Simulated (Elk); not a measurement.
# TlNiI3: moments or none

Aim: find out whether TlNiI3 carries moments when they start parallel, and what they gain.

Calculated with Elk 11.2.3 (patched build); PBE; all-electron APW+lo, Dirac cores, scalar-relativistic bands.

**1. Set-up**

Symmetry: Pm-3m, No. 221, cubic system. Conventional cell: a = 5.536 Å, b = 5.536 Å, c = 5.536 Å, α = 90.00°, β = 90.00°, γ = 90.00°. Ni has 6 I at 2.77 Å nearest. Nearest to Tl lie 12 I at 3.91 Å. Nearest to I lie 2 Ni at 2.77 Å. invented: MnTlCl3 (Pm-3m) with Ni for Mn, I for Cl. Farther neighbours and most contacts between anions are not listed.

As a file:

```cif
data_structure
_symmetry_space_group_name_H-M 'P 1'
_symmetry_Int_Tables_number 1
_cell_length_a 5.5365
_cell_length_b 5.5365
_cell_length_c 5.5365
_cell_angle_alpha 90.000
_cell_angle_beta 90.000
_cell_angle_gamma 90.000
_cell_volume 169.71
loop_
_atom_site_label
_atom_site_type_symbol
_atom_site_fract_x
_atom_site_fract_y
_atom_site_fract_z
_atom_site_occupancy
Ni1 Ni 0.50000 0.50000 0.50000 1
Tl2 Tl 0.00000 0.00000 0.00000 1
I3 I 0.00000 0.50000 0.50000 1
I4 I 0.50000 0.50000 0.00000 1
I5 I 0.50000 0.00000 0.50000 1
```

The cell is a made-up one and need not be a known phase.

**2. Start 1: ferro +**

The parallel start comes first: it fits the smallest cell, keeps the most symmetry and shows whether parallel moments form.

The last three numbers of an atom's line are a seed field in its sphere. It points against the wanted moment and shrinks by the factor reducebf each loop.

elk.in reads:

```
tasks
  0

xctype
  20

rgkmax
  7.0

nempty
  14

swidth
  0.003

reducebf
  0.6

epsengy
  1e-05

maxscl
  100

lmaxi
  2

spinpol
  .true.

sppath
  './'

avec
  10.46240254858 0.00000000000 0.00000000000
  0.00000000000 10.46240254858 0.00000000000
  0.00000000000 0.00000000000 10.46240254858

atoms
  3
  'Ni.in'
  1
  0.5000000000 0.5000000000 0.5000000000   0.000000 0.000000 -0.200000
  'Tl.in'
  1
  0.0000000000 0.0000000000 0.0000000000   0.000000 0.000000 0.000000
  'I.in'
  3
  0.0000000000 0.5000000000 0.5000000000   0.000000 0.000000 0.000000
  0.5000000000 0.5000000000 0.0000000000   0.000000 0.000000 0.000000
  0.5000000000 0.0000000000 0.5000000000   0.000000 0.000000 0.000000

ngridk
  4 4 4
```

Launch:

```sh
$ OMP_NUM_THREADS=4 elk
```

Numbers of over 12 decimals in the logs are rounded to 6 here.

Log:

```text
Warning(gndstate): core states of species 1 leak from the muffin-tin :   0.2761398440E-03
Warning(gndstate): core states of species 3 leak from the muffin-tin :   0.1992184427E-03

--- INFO.OUT ---
┌─────────────────────────┐
│ Elk code version 11.2.3 │
└─────────────────────────┘

All units are atomic (Hartree, Bohr, etc.)

┌─────────────────────────────────────────────────┐
│ Ground-state run starting from atomic densities │
└─────────────────────────────────────────────────┘

Lattice vectors :
   10.46240255       0.000000000       0.000000000
   0.000000000       10.46240255       0.000000000
   0.000000000       0.000000000       10.46240255

Reciprocal lattice vectors :
  0.6005489923       0.000000000       0.000000000
   0.000000000      0.6005489923       0.000000000
   0.000000000       0.000000000      0.6005489923

Unit cell volume      :    1145.234117
Brillouin zone volume :   0.2165934543

Muffin-tin inner radius fraction :   0.1000000000E-01

Nuclei treated as point charges

Species : 1 (Ni)
 parameters loaded from : Ni.in
 name : nickel
 nuclear charge    :   -28.00000000
 electronic charge :    28.00000000
 atomic mass :    106991.5231
 muffin-tin radius :    2.400000000
 number of radial points in muffin-tin :    993
 inner part over the whole radius :   0.9944305101E-02
 number on inner part of muffin-tin    :    701
 approximate nuclear radius :   0.7325707712E-04
 number of mesh points to nuclear radius :    335
 atomic positions (lattice), magnetic fields (Cartesian) :
  1 :   0.00000000  0.00000000  0.00000000    0.00000000  0.00000000 -0.20000000

Species : 2 (Tl)
 parameters loaded from : Tl.in
 name : thallium
 nuclear charge    :   -81.00000000
 electronic charge :    81.00000000
 atomic mass :    372567.9643
 muffin-tin radius :    2.800000000
 number of radial points in muffin-tin :   1393
 inner part over the whole radius :   0.9893942913E-02
 number on inner part of muffin-tin    :   1000
 approximate nuclear radius :   0.1043008296E-03
 number of mesh points to nuclear radius :    525
 atomic positions (lattice), magnetic fields (Cartesian) :
  1 :   0.50000000  0.50000000  0.50000000    0.00000000  0.00000000  0.00000000

Species : 3 (I)
 parameters loaded from : I.in
 name : iodine
 nuclear charge    :   -53.00000000
 electronic charge :    53.00000000
 atomic mass :    231332.6972
 muffin-tin radius :    2.600000000
 number of radial points in muffin-tin :   1193
 inner part over the whole radius :   0.9964907323E-02
 number on inner part of muffin-tin    :    851
 approximate nuclear radius :   0.9002358621E-04
 number of mesh points to nuclear radius :    431
 atomic positions (lattice), magnetic fields (Cartesian) :
  1 :   0.50000000  0.00000000  0.00000000    0.00000000  0.00000000  0.00000000
  2 :   0.00000000  0.00000000  0.50000000    0.00000000  0.00000000  0.00000000
  3 :   0.00000000  0.50000000  0.00000000    0.00000000  0.00000000  0.00000000

Total number of atoms per unit cell :    5
Total muffin-tin volume :    370.7246883
 ratio of muffin-tin to unit cell volume :   0.3237108315

Spin treatment :
 spin-polarised
 global magnetic field (Cartesian) :    0.000000000       0.000000000       0.000000000
 collinear magnetisation in z-direction

Number of Bravais lattice symmetries :   48
Number of crystal symmetries         :   48
Crystal has inversion symmetry
Real symmetric eigensolver will be used

k-point grid :      4     4     4
k-point offset :    0.000000000       0.000000000       0.000000000
k-point set is reduced with full crystal symmetry group
Total number of k-points :       10

Muffin-tin radius times maximum |G+k| :    7.000000000
 using average radius
Maximum |G+k| for APW functions       :    2.692307692
Maximum (1/2)|G+k|²                   :    3.624260355
Maximum |G| for potential and density :    12.00000000
Constant for pseudocharge density :    8
 order of it for each species :   15  15  15
 order of it for pair densities of each species (exact exchange by exxq0 0: 15) :    8  11  10
Radial integration step length :    1

G-vector grid sizes :     40    40    40
Number of G-vectors :    33371

Maximum angular momentum used for
 APW functions            :    8
 outer part of muffin-tin :    6
 inner part of muffin-tin :    2

Total nuclear charge    :   -268.0000000
Total core charge       :    182.0000000
Total valence charge    :    86.00000000
Total excess charge     :    0.000000000
Total electronic charge :    268.0000000

Effective Wigner radius, rₛ :    1.006677336

Number of empty states         :     70
Total number of valence states :    228
Total number of core states    :    182

Third-order local-orbitals added for an l without core states : T
Total number of local-orbitals :     84

Exchange-correlation functional :     20     0     0
 Perdew-Burke-Ernzerhof, Phys. Rev. Lett. 77, 3865 (1996)
 gradient requirement :    1
 generalised gradient approximation (GGA)

Smearing type :    3
 Fermi-Dirac
Smearing width :   0.3000000000E-02
Effective electronic temperature (K) :    947.3250744

Mixing type :    3
 Broyden mixing, J. Phys. A: Math. Gen. 17, L317 (1984)

Kohn-Sham potential initialised from atomic data

┌──────────────────────────────┐
│ Self-consistent loop started │
└──────────────────────────────┘

┌─────────────────┐
│ Loop number : 1 │
└─────────────────┘

Energies :
 Fermi                       :    -0.21302770556401E-01
 sum of occupied eigenvalues :     -26455.649762851
 electron kinetic            :      47701.545089711
 core electron kinetic       :      46739.171904475
 Coulomb                     :     -89877.869408097
 Coulomb potential           :     -72827.944624949
 nuclear-nuclear             :     -3539.5324263498
 electron-nuclear            :     -99904.442547243
 Hartree                     :      13566.105565496
 Madelung                    :     -53463.897095623
 xc potential                :     -1329.2177857859
 xc effective B-field        :    -0.76394544364595E-02
 external B-field            :      0.000000
 exchange                    :     -976.38343154670
 correlation                 :     -14.903277259455
 electron entropic           :    -0.36499743623507E-02
 total energy                :     -43167.614677166
 (external B-field energy excluded from total)

Density of states at Fermi energy :    117.2241954
 (states/Hartree/unit cell)

Estimated indirect band gap :   0.8007738695E-02
 from k-point 8 to k-point 8
Estimated direct band gap   :   0.8007738695E-02
 at k-point 8

Charges :
 core                        :    182.0000000
 valence                     :    86.00000000
 interstitial                :    8.860839215
 muffin-tins (core leakage)
[...]
total in muffin-tins        :   0.7697733725
 total moment                :   0.8486489406

┌─────────────────┐
│ Loop number : 2 │
└─────────────────┘

Energies :
 Fermi                       :    -0.19765745256807E-01
 sum of occupied eigenvalues :     -26455.335883343
 electron kinetic            :      47701.411372131
 core electron kinetic       :      46739.266328764
 Coulomb                     :     -89877.332930575
 Coulomb potential           :     -72828.547194305
 nuclear-nuclear             :     -3539.5324263498
 electron-nuclear            :     -99902.761011368
 Hartree                     :      13564.960507143
 Madelung                    :     -53463.059333423
 xc potential                :     -1328.1643403221
 xc effective B-field        :    -0.92868185665593E-02
 external B-field            :      0.000000
 exchange                    :     -976.30680484646
 correlation                 :     -14.902021506620
 electron entropic           :    -0.33111004468966E-02
 total energy                :     -43167.133695898
 (external B-field energy excluded from total)

Density of states at Fermi energy :    104.4329571
 (states/Hartree/unit cell)

Estimated indirect band gap :   0.7594823951E-02
 from k-point 9 to k-point 8
Estimated direct band gap   :   0.9754836973E-02
 at k-point 8

Charges :
 core                        :    182.0000000
 valence                     :    86.00000000
 interstitial                :    8.883010982
 muffin-tins (core leakage)
  species : 1 (Ni)
   atom 1                    :    27.86007230     (  0.2590316923E-03)
  species : 2 (Tl)
   atom 1                    :    79.18160599     (  0.3727550602E-04)
  species : 3 (I)
   atom 1                    :    50.69177024     (  0.2013623875E-03)
   atom 2                    :    50.69177024     (  0.2013623875E-03)
   atom 3                    :    50.69177024     (  0.2013623875E-03)
 total in muffin-tins        :    259.1169890
 total calculated charge     :    267.9989344
 total charge                :    268.0000000
 error                       :   0.1065600359E-02

Moments :
 interstitial                :   0.7893345888E-01
 muffin-tins
  species : 1 (Ni)
   atom 1                    :   0.5501207155
  species : 2 (Tl)
   atom 1                    :   0.7256662107E-03
  species : 3 (I)
   atom 1                    :   0.9217810813E-01
   atom 2                    :   0.9217810813E-01
   atom 3                    :   0.9217810813E-01
 total in muffin-tins        :   0.8273807061
 total moment                :   0.9063141649

RMS change in Kohn-Sham potential (target) :    2.058599912     (  0.1000000000E-05)
Absolute change in total energy (target)   :   0.4809812687     (  0.1000000000E-04)

[... loops 3 to 19 left out ...]

┌──────────────────┐
│ Loop number : 20 │
└──────────────────┘

Energies :
 Fermi                       :     0.116358
 sum of occupied eigenvalues :     -26427.127915525
 electron kinetic            :      47696.401696806
 core electron kinetic       :      46738.326268244
 Coulomb                     :     -89872.501350148
 Coulomb potential           :     -72829.569013464
 nuclear-nuclear             :     -3539.5324263498
 electron-nuclear            :     -99891.463799296
 Hartree                     :      13558.494875498
 Madelung                    :     -53457.716843416
 xc potential                :     -1293.9554749061
 xc effective B-field        :    -0.51239625963032E-02
 external B-field            :      0.000000
 exchange                    :     -975.62488335028
 correlation                 :     -14.890321501568
 electron entropic           :    -0.21390087649571E-02
 total energy                :     -43166.616997203
 (external B-field energy excluded from total)

Density of states at Fermi energy :    69.29054450
 (states/Hartree/unit cell)

Estimated indirect band gap :   0.8518197675E-02
 from k-point 7 to k-point 5
Estimated direct band gap   :   0.1297296832E-01
 at k-point 7

Charges :
 core                        :    182.0000000
 valence                     :    86.00000000
 interstitial                :    8.983627236
 muffin-tins (core leakage)
  species : 1 (Ni)
   atom 1                    :    26.98220297     (  0.2761398305E-03)
  species : 2 (Tl)
   atom 1                    :    79.32289166     (  0.3618931335E-04)
  species : 3 (I)
   atom 1                    :    50.90375938     (  0.1992184440E-03)
   atom 2                    :    50.90375938     (  0.1992184440E-03)
   atom 3                    :    50.90375938     (  0.1992184440E-03)
 total in muffin-tins        :    259.0163728
 total calculated charge     :    267.9988947
 total charge                :    268.0000000
 error                       :   0.1105267483E-02

Moments :
 interstitial                :   0.3370715386E-01
 muffin-tins
  species : 1 (Ni)
   atom 1                    :   0.4014275961
  species : 2 (Tl)
   atom 1                    :   0.3206493586E-04
  species : 3 (I)
   atom 1                    :   0.2887115589E-01
   atom 2                    :   0.2887115589E-01
   atom 3                    :   0.2887115589E-01
 total in muffin-tins        :   0.4880731287
 total moment                :   0.5217802826

RMS change in Kohn-Sham potential (target) :   0.7255290517E-07 (  0.1000000000E-05)
Absolute change in total energy (target)   :   0.6740738172E-05 (  0.1000000000E-04)

Convergence targets achieved

┌──────────────────┐
│ Loop number : 21 │
└──────────────────┘

Energies :
 Fermi                       :     0.116358
 sum of occupied eigenvalues :     -26427.127912849
 electron kinetic            :      47696.401694041
 core electron kinetic       :      46738.326268357
 Coulomb                     :     -89872.501344847
 Coulomb potential           :     -72829.569012555
 nuclear-nuclear             :     -3539.5324263498
 electron-nuclear            :     -99891.463789793
 Hartree                     :      13558.494871296
 Madelung                    :     -53457.716838569
 xc potential                :     -1293.9554704727
 xc effective B-field        :    -0.51238604253768E-02
 external B-field            :      0.000000
 exchange                    :     -975.62488301960
 correlation                 :     -14.890321501508
 electron entropic           :    -0.21390145626596E-02
 total energy                :     -43166.616994341
 (external B-field energy excluded from total)

Density of states at Fermi energy :    69.29078841
 (states/Hartree/unit cell)

Estimated indirect band gap :   0.8518232332E-02
 from k-point 7 to k-point 5
Estimated direct band gap   :   0.1297279305E-01
 at k-point 7

Charges :
 core                        :    182.0000000
 valence                     :    86.00000000
 interstitial                :    8.983627173
 muffin-tins (core leakage)
  species : 1 (Ni)
   atom 1                    :    26.98220284     (  0.2761398440E-03)
  species : 2 (Tl)
   atom 1                    :    79.32289170     (  0.3618931140E-04)
  species : 3 (I)
   atom 1                    :    50.90375943     (  0.1992184427E-03)
   atom 2                    :    50.90375943     (  0.1992184427E-03)
   atom 3                    :    50.90375943     (  0.1992184427E-03)
 total in muffin-tins        :    259.0163728
 total calculated charge     :    267.9988947
 total charge                :    268.0000000
 error                       :   0.1105267510E-02

Moments :
 interstitial                :   0.3370580362E-01
 muffin-tins
  species : 1 (Ni)
   atom 1                    :   0.4014231628
  species : 2 (Tl)
   atom 1                    :   0.3200934773E-04
  species : 3 (I)
   atom 1                    :   0.2887222234E-01
   atom 2                    :   0.2887222234E-01
   atom 3                    :   0.2887222234E-01
 total in muffin-tins        :   0.4880718392
 total moment                :   0.5217776428

┌──────────────────────────────┐
│ Self-consistent loop stopped │
└──────────────────────────────┘

Warning : core states of species 1 leak from the muffin-tin :   0.2761398440E-03

Warning : core states of species 3 leak from the muffin-tin :   0.1992184427E-03

Wrote STATE.OUT
```

Elapsed: 2 min, on 4 threads of Arm Neoverse V1, shared host; peak memory 0.57 GiB.

Spin moment in the muffin-tin sphere by atom:

```csv
atom,spin moment in the muffin-tin sphere (μB)
Ni1,0.401
Tl2,0.000
I3,0.029
I4,0.029
I5,0.029
```

Numbers from this step:

```
density of states at the Fermi level : 2.546 states/eV/cell
moment between the spheres           : 0.03371 μB
magnetization                        : 0.5218 μB
final state                          : ferromagnetic
```

After 21 cycles the largest moment stands at 0.401 μB.

(Part 1 of 2 ends here.)

[Logs and program files are shortened in this print: banners, set-up blocks, solver, clock and traceback lines can be left out without a mark of their own.]

[Logs are printed without paths, hosts, clocks, repeated set-up lines and the standing remarks that a program may print on its own settings, such as how far it seeks lower states.]

[Hosts, paths, dates, database ids (printed as entryN), source tags and the programs' standing remarks are cut or masked in the printed files.]

[Where a cell is said to come from a database of computed structures, the database is the Materials Project.]
